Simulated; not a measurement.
# Simulated STM of Rh(111)-(2x1)-Si surface alloy

Aim: Tersoff-Hamann images and vacuum spectra of Rh(111)-(2x1)-Si surface alloy.

Main program and level: unnamed code; plane-wave DFT, PBE, built-in PAW, in the first sound run; inputs show where later runs differ.

This is a report of a sequence of runs, with most program output left out.

**1. Set-up**

The cell holds 8 atoms: 7 Rh and 1 Si. Its edges and angles: a = 5.374 Å, b = 2.687 Å, c = 23.882 Å, α = 90.0°, β = 90.0°, γ = 60.0°. Vacuum lies along c.

**2. Relaxing the slab**

The structure is relaxed first, because levels and dipoles at a surface follow the positions of the outer atoms.

Contents of input.yaml:

```yaml
crystal:
  lattice:
    - [5.374011537, 0.0, 0.0]
    - [1.3435028843, 2.3270152556, 0.0]
    - [0.0, 0.0, 23.8817930688]
  atoms:
    - { symbol: Rh, position: [0.0, 0.0, 0.3559196739] }
    - { symbol: Rh, position: [0.5, 0.0, 0.3559196739] }
    - { symbol: Rh, position: [0.16666667, 0.33333333, 0.4477859343] }
    - { symbol: Rh, position: [0.66666667, 0.33333333, 0.4477859343] }
    - { symbol: Rh, position: [0.33333333, 0.66666667, 0.5396521948] }
    - { symbol: Rh, position: [0.83333333, 0.66666667, 0.5396521948] }
    - { symbol: Rh, position: [0.0, 0.0, 0.6315184553] }
    - { symbol: Si, position: [0.5, 0.0, 0.6440803261] }
kpoints:
  mp_grid: { grid: [6, 12, 1] }
hamiltonian:
  xc: pbe
scf:
  occupations: { method: fermi_dirac, width: 0.1 }
  convergence: { dr2_threshold: 1.0e-08 }
efield:
  axis: 3
  dipole_correction: true
  ramp_position: 0.97
  ramp_width: 0.06
relax:
  f_tol: 0.015
  max_steps: 90
  constraints: [{ sites: [0, 1, 2, 3] }]
output:
  write_potential: true
  write_density: true
  volumetric_format: npy
```

Started as:

```bash
dft run input.yaml --threads 2 --pin off --max-ram 3072MiB --backend cpu --events-out ev --progress --plain --runs-dir out
```

Wall time 2.2 min (2 threads of Arm Neoverse V2, shared host); peak memory 0.76 GiB.

Relaxation path:

```tsv
step	energy less that of the first step (eV)	largest force component (eV/Å)
1	0.0000	1.5004
2	-0.3152	1.0623
3	-0.4427	0.4131
4	-0.4681	0.0372
5	-0.4683	0.0169
6	-0.4683	0.0049
```

The run keeps the 2 symmetry operations that it works with, so distortions that break them were not tested.

The atoms that moved most (Å):

```tsv
atom	dx	dy	dz	length
Si8	-0.012	0.007	-0.439	0.439
Rh7	0.021	-0.012	0.055	0.060
Rh5	0.010	-0.006	0.059	0.060
Rh6	0.007	-0.004	0.026	0.027
```

This step gave:

| Quantity | Value |
| --- | --- |
| energy at zero smearing | -45454.4484 eV |
| work function, upper face | 4.862 eV |
| work function, lower face | 5.154 eV |
| dipole along the normal | 0.02024 e·Å |
| step between the vacuum levels | -0.2929 eV |

The relaxation took 6 steps and lowered the energy by 0.47 eV; the largest force on the free atoms ends at 0.0049 eV/Å.

The work function of the upper face is 4.86 eV.

**3. Images and spectra**

This step: plane-wave DFT, PBE, built-in PAW; Tersoff-Hamann images.

In the Tersoff-Hamann model the current follows the density of the states between the Fermi level and the bias, at the tip's place. That density is a faint tail, so the mesh is dense, empty bands are added and converged tightly, and narrow windows give the spectrum.

Contents of input.yaml:

```yaml
crystal:
  lattice:
    - [5.3740115369, 0.0, 0.0]
    - [1.3435028843, 2.3270152556, 0.0]
    - [0.0, 0.0, 23.8817930688]
  atoms:
    - { symbol: Rh, position: [0.0, 0.0, 0.3559196739] }
    - { symbol: Rh, position: [0.5, 0.0, 0.3559196739] }
    - { symbol: Rh, position: [0.16666667, 0.33333333, 0.4477859343] }
    - { symbol: Rh, position: [0.66666667, 0.33333333, 0.4477859343] }
    - { symbol: Rh, position: [0.3357367561, 0.6642632439, 0.5421123908] }
    - { symbol: Rh, position: [0.8349602682, 0.6650397318, 0.5407233405] }
    - { symbol: Rh, position: [0.0051953879, -0.0051953879, 0.6338109276] }
    - { symbol: Si, position: [0.4970275216, 0.0029724784, 0.6257160182] }
kpoints:
  mp_grid: { grid: [12, 24, 1] }
hamiltonian:
  xc: pbe
scf:
  occupations: { method: fermi_dirac, width: 0.05 }
  convergence: { dr2_threshold: 1.0e-09 }
  n_extra_bands: 18
efield:
  axis: 3
  dipole_correction: true
  ramp_position: 0.97
  ramp_width: 0.06
output:
  band_densities:
    - { e_range: [-0.05, 0] }
    - { e_range: [-0.4, 0] }
    - { e_range: [-1.2, 0] }
    - { e_range: [0, 0.05] }
    - { e_range: [0, 0.4] }
    - { e_range: [0, 1.2] }
    - { e_range: [-2.0, -1.8] }
    - { e_range: [-1.8, -1.6] }
    - { e_range: [-1.6, -1.4] }
    - { e_range: [-1.4, -1.2] }
    - { e_range: [-1.2, -1.0] }
    - { e_range: [-1.0, -0.8] }
    - { e_range: [-0.8, -0.6] }
    - { e_range: [-0.6, -0.4] }
    - { e_range: [-0.4, -0.2] }
    - { e_range: [-0.2, 0.0] }
    - { e_range: [0.0, 0.2] }
    - { e_range: [0.2, 0.4] }
    - { e_range: [0.4, 0.6] }
    - { e_range: [0.6, 0.8] }
    - { e_range: [0.8, 1.0] }
    - { e_range: [1.0, 1.2] }
    - { e_range: [1.2, 1.4] }
    - { e_range: [1.4, 1.6] }
    - { e_range: [1.6, 1.8] }
    - { e_range: [1.8, 2.0] }
  band_residual_tolerance: 0.0001
  dos: { projected: true, e_range: [-5, 4] }
  write_potential: true
  write_density: true
  volumetric_format: npy
```

Elapsed: 2.3 min, on 2 threads; peak memory 2 GiB.

This step gave:

* energy at zero smearing: -45454.4497 eV
* work function, upper face: 4.871 eV
* work function, lower face: 5.170 eV
* dipole along the normal: 0.02070 e·Å
* decay constant at -0.05 V: 1.161 Å⁻¹
* decay constant at -0.4 V: 1.186 Å⁻¹
* decay constant at -1.2 V: 1.218 Å⁻¹
* decay constant at +0.05 V: 1.177 Å⁻¹
* decay constant at +0.4 V: 1.174 Å⁻¹
* decay constant at +1.2 V: 1.121 Å⁻¹
* step between the vacuum levels: -0.2994 eV

Tip height over the top atom over a1 and a2. Constant current at the density 1.239e-06 e/Å^3, sample bias +0.05 V.

Values in Å, 12 rows by 16 columns, each cell a mean:
```
4.13 4.13 4.10 4.06 4.01 3.95 3.90 3.86 3.84 3.85 3.88 3.93 3.99 4.04 4.08 4.11
4.12 4.12 4.10 4.07 4.02 3.96 3.91 3.86 3.84 3.85 3.88 3.93 3.98 4.02 4.07 4.10
4.11 4.11 4.10 4.07 4.02 3.97 3.91 3.87 3.85 3.86 3.89 3.93 3.97 4.01 4.05 4.09
4.09 4.10 4.09 4.06 4.02 3.97 3.92 3.88 3.86 3.87 3.89 3.93 3.97 4.01 4.04 4.07
4.08 4.08 4.07 4.05 4.01 3.97 3.92 3.88 3.86 3.87 3.90 3.94 3.98 4.01 4.04 4.06
4.07 4.07 4.06 4.04 4.00 3.96 3.92 3.88 3.87 3.88 3.91 3.95 3.99 4.02 4.05 4.06
4.07 4.06 4.05 4.02 3.99 3.95 3.91 3.88 3.86 3.88 3.92 3.96 4.01 4.04 4.06 4.08
4.08 4.07 4.04 4.01 3.98 3.94 3.90 3.87 3.86 3.88 3.92 3.97 4.01 4.05 4.08 4.09
4.10 4.08 4.05 4.01 3.97 3.93 3.89 3.86 3.85 3.87 3.91 3.97 4.02 4.06 4.09 4.10
4.12 4.10 4.06 4.02 3.97 3.93 3.88 3.86 3.85 3.87 3.91 3.96 4.02 4.06 4.10 4.12
4.13 4.11 4.08 4.04 3.98 3.93 3.88 3.85 3.84 3.86 3.90 3.95 4.01 4.06 4.10 4.12
4.13 4.12 4.09 4.05 4.00 3.94 3.89 3.85 3.84 3.85 3.89 3.94 4.00 4.05 4.09 4.12
```
Columns: a1 from 0 to 0.944; rows upwards: a2 from 0 to 0.944.

Tip height over the top atom over a1 and a2. Constant current at the density 5.234e-05 e/Å^3, sample bias +1.2 V.

Values in Å, 12 rows by 16 columns, each cell a mean:
```
4.16 4.15 4.12 4.07 4.01 3.93 3.86 3.81 3.78 3.80 3.85 3.91 3.98 4.05 4.10 4.14
4.15 4.15 4.12 4.07 4.01 3.94 3.86 3.81 3.78 3.80 3.85 3.91 3.98 4.04 4.10 4.14
4.15 4.14 4.12 4.07 4.01 3.94 3.86 3.80 3.78 3.80 3.85 3.91 3.98 4.04 4.09 4.13
4.14 4.14 4.11 4.07 4.01 3.94 3.86 3.80 3.78 3.80 3.85 3.91 3.98 4.04 4.09 4.12
4.13 4.13 4.11 4.06 4.01 3.94 3.86 3.80 3.77 3.79 3.85 3.91 3.98 4.04 4.09 4.12
4.13 4.12 4.10 4.06 4.00 3.94 3.86 3.80 3.77 3.79 3.85 3.92 3.99 4.04 4.09 4.12
4.13 4.12 4.10 4.05 4.00 3.93 3.86 3.80 3.77 3.79 3.85 3.92 3.99 4.05 4.10 4.12
4.14 4.12 4.09 4.05 4.00 3.93 3.86 3.80 3.78 3.79 3.85 3.92 3.99 4.06 4.10 4.13
4.14 4.13 4.10 4.05 3.99 3.93 3.86 3.81 3.78 3.79 3.85 3.92 4.00 4.06 4.11 4.14
4.15 4.14 4.10 4.05 3.99 3.93 3.86 3.81 3.78 3.80 3.85 3.92 4.00 4.06 4.11 4.14
4.15 4.14 4.11 4.06 4.00 3.93 3.86 3.81 3.78 3.80 3.85 3.92 3.99 4.06 4.11 4.14
4.16 4.15 4.11 4.07 4.00 3.93 3.86 3.81 3.79 3.80 3.85 3.91 3.99 4.06 4.11 4.14
```
Columns: a1 from 0 to 0.944; rows upwards: a2 from 0 to 0.944.

Tip height over the top atom over a1 and a2. Constant current at the density 5.928e-04 e/Å^3, sample bias -0.4 V.

Ten even steps from '_' (2.07 Å) to '@' (2.75 Å):
```
@@@@%%##**==::....::::--==++##%%@@@@
@@@@@@##**==::......::--==++**%%@@@@
@@@@%%##**==::__....::--==++**##%%@@
@@@@%%##**==::____..::--==++**##%%@@
@@@@%%##**==::____..::--==++**##%%%%
%%%%%%##**==::____..::--==++**##%%%%
%%%%%%##**==::______::--==++**##%%%%
%%%%####++==::______::--==****##%%%%
%%%%##**++==::______::--++**####%%%%
%%%%##**++--::______::--++**##%%%%%%
%%%%##**++--::______::--++**##%%%%%%
%%%%##**++--::..__..::--++**##%%@@@@
@@%%##**++--::......::--++**##%%@@@@
@@%%##**++--::......::--++**##%%@@@@
@@@@%%**++--::......::--++**##%%@@@@
@@@@%%##++--::......::--==**##%%@@@@
@@@@%%##++--::....::::--==**##%%@@@@
@@@@%%##++--::....::::--==**##%%@@@@
```
Columns: a1 from 0 to 0.944; rows upwards: a2 from 0 to 0.944.

Tip height over the top atom over a1 and a2. Constant current at the density 3.595e-05 e/Å^3, sample bias -1.2 V.

Ten even steps from '0' (3.83 Å) to '9' (4.12 Å):
```
998764210001356899
998764210001356899
998764210001356789
998764210001356789
998764210001356789
998764210001356789
998764210001356789
998764210002356789
998764210002356789
998754210002356889
998754210002356889
998754210002356899
998754210002357899
998754210002357899
998754210001357899
998754210001356899
998764210001356899
998764210001356899
```
Columns: a1 from 0 to 0.944; rows upwards: a2 from 0 to 0.944.

Density over a1 and a2. Constant height 4 Å over the top atom, sample bias +0.05 V.

Ten even steps from '_' (0.86 × 1e-6 e/Å³) to '@' (1.73 × 1e-6 e/Å³):
```
@@@@%%##++--::..________..--==**##@@
@@@@%%##++==::..________..::==++##%%
@@@@%%##**==::..________..::==++##%%
%%@@%%##**==::..________..::--++**##
%%%%%%##**==::..________..::--++**##
########++==::..______....::--==****
######**++==::..______..::--==++++**
**##****++==::..______..::--==++****
******++==--::..______..::--==++****
******++==--::..______..::--==++****
##****++==--::..______..::--++**####
####**++==--::..______..::==++**####
%%##**++==::....______..::==++####%%
%%##**++==::..________..::==++##%%%%
@@%%##++==::..________..::--++##%%@@
@@@@##**==--..________..::--++##%%@@
@@@@%%**==--..__________::--++##%%@@
@@@@%%##++--::__________..--==**%%@@
```
Columns: a1 from 0 to 0.944; rows upwards: a2 from 0 to 0.944.

Local density of states 4 A over the top atom against energy, zero at the Fermi level; values in e/(Å³ eV):

```tsv
energy (eV)	mean over the cell	over Si (atom 8)	over Rh (atom 7)
-1.90	8.1e-6	6.4e-6	9.1e-6
-1.70	4.4e-6	2.9e-6	5.6e-6
-1.50	5.1e-6	2.8e-6	7.1e-6
-1.30	8.8e-6	7.0e-6	1.1e-5
-1.10	1.7e-5	1.4e-5	2.0e-5
-0.90	2.2e-5	1.7e-5	2.8e-5
-0.70	2.5e-5	1.6e-5	3.5e-5
-0.50	2.4e-5	1.7e-5	3.2e-5
-0.30	4.2e-5	2.6e-5	6.2e-5
-0.10	5.0e-5	3.3e-5	6.9e-5
-0.03	4.8e-5	3.2e-5	6.7e-5
0.03	2.5e-5	1.7e-5	3.5e-5
0.10	3.6e-5	2.4e-5	5.1e-5
0.30	3.5e-5	2.7e-5	4.8e-5
0.50	3.0e-5	2.0e-5	4.2e-5
0.70	5.0e-5	2.6e-5	7.8e-5
0.90	4.9e-5	3.5e-5	6.5e-5
1.10	6.1e-5	3.2e-5	9.5e-5
1.30	4.4e-5	4.0e-5	5.2e-5
1.50	8.7e-5	5.7e-5	1.2e-4
1.70	3.3e-5	3.0e-5	3.9e-5
1.90	8.5e-5	6.3e-5	1.1e-4
```

States from -1.2 to 0 eV. The planar mean of the window's density by height over the top atom:

```tsv
height over the top atom (Å)	planar mean of the window's density (e/Å³)
1.50	0.0127
1.75	0.00732
2.00	0.00413
2.25	0.00231
2.50	0.00129
2.75	7.2e-4
3.00	4.0e-4
3.25	2.2e-4
3.50	1.2e-4
3.75	6.6e-5
4.00	3.6e-5
4.25	1.9e-5
4.50	1.1e-5
4.75	5.7e-6
5.00	3.1e-6
5.25	1.6e-6
5.50	8.9e-7
5.75	4.8e-7
6.00	2.6e-7
6.25	1.4e-7
6.50	7.5e-8
6.75	4.1e-8
7.00	2.2e-8
```

Projected DOS per atom over height of the atomic layer and energy from the Fermi level. Layers: Rh2 Rh2 Rh2 SiRh from below.

Ten even steps from '0' (0.14 states/eV) to '9' (2.45 states/eV), each cell a mean:
```
0001
0000
0001
0000
0001
0001
0011
2121
6752
7742
6544
7544
7464
6454
7445
9664
8774
5664
3452
5563
5531
5851
```
Columns: height of the atomic layer (Å) from 8.5 to 15.0; rows upwards: energy from the Fermi level (eV) from -4.97 to 3.92.

Band density in the ca plane at fractional y = 0.000, with atoms of Rh and Si within 0.2 Å of it.

Ten steps, logarithmic in the rise over the least value, from '0' (0.00 Å⁻³) to '9' (0.15 Å⁻³), each cell a mean:
```
00125787774100000000001466654210000000000000
00123445531012110111110134432100000000000000
00011222211133321122321012221100000000000000
00001111111233321133321001111000000000000000
00012334421122210122211111111000000000000000
00023566652011100011111111111000000000000000
00124798874000000000000100111000000000000000
00023577874001000001000100111000000000000000
00012345542122210012211111110000000000000000
00011222210233431123321111110000000000000000
00011111100244431123321011111000000000000000
00012234321133331122210123322100000000000000
00123556663011110011000356553210000000000000
00135798995100000000001477764210000000000000
```
Columns run along c (16.0 Å, from fractional 0.25 to 0.92 of the cell), rows up along a (5.4 Å). Atoms in or near the plane, at fractional coordinates: Rh at (0.36, 0.00), Rh at (0.36, 0.50), Rh at (0.63, 0.01), Si at (0.63, 0.50).

Band density in the ca plane at fractional y = 0.000, with atoms of Rh and Si within 0.2 Å of it.

Ten steps, logarithmic in the rise over the least value, from '0' (0.00 Å⁻³) to '9' (0.52 Å⁻³), each cell a mean:
```
00124788874111110112112588875321000000000000
00123567652123321233321357754210000000000000
00112333321245432345541124432210000000000000
00012222211356532345542112222100000000000000
00012345532234431234432112222100000000000000
00124577763112211122211111232100000000000000
00124799985101110011111111232100000000000000
00124688874112110011111111222100000000000000
00013466652133321123322211221100000000000000
00012233321355542235542112211100000000000000
00011222211356542235542123322100000000000000
00012345531244432134431246543210000000000000
00124677763122221122211478775310000000000000
00135799985101110011102699986421000000000000
```
Columns run along c (16.0 Å, from fractional 0.25 to 0.92 of the cell), rows up along a (5.4 Å). Atoms in or near the plane, at fractional coordinates: Rh at (0.36, 0.00), Rh at (0.36, 0.50), Rh at (0.63, 0.01), Si at (0.63, 0.50).

(Continued in part 2 of 2.)

[Logs are printed without paths, hosts, clocks, repeated set-up lines and the standing remarks that a program may print on its own settings, such as how far it seeks lower states.]

[Hosts, paths, dates, database ids (printed as entryN), source tags and the programs' standing remarks are cut or masked in the printed files.]
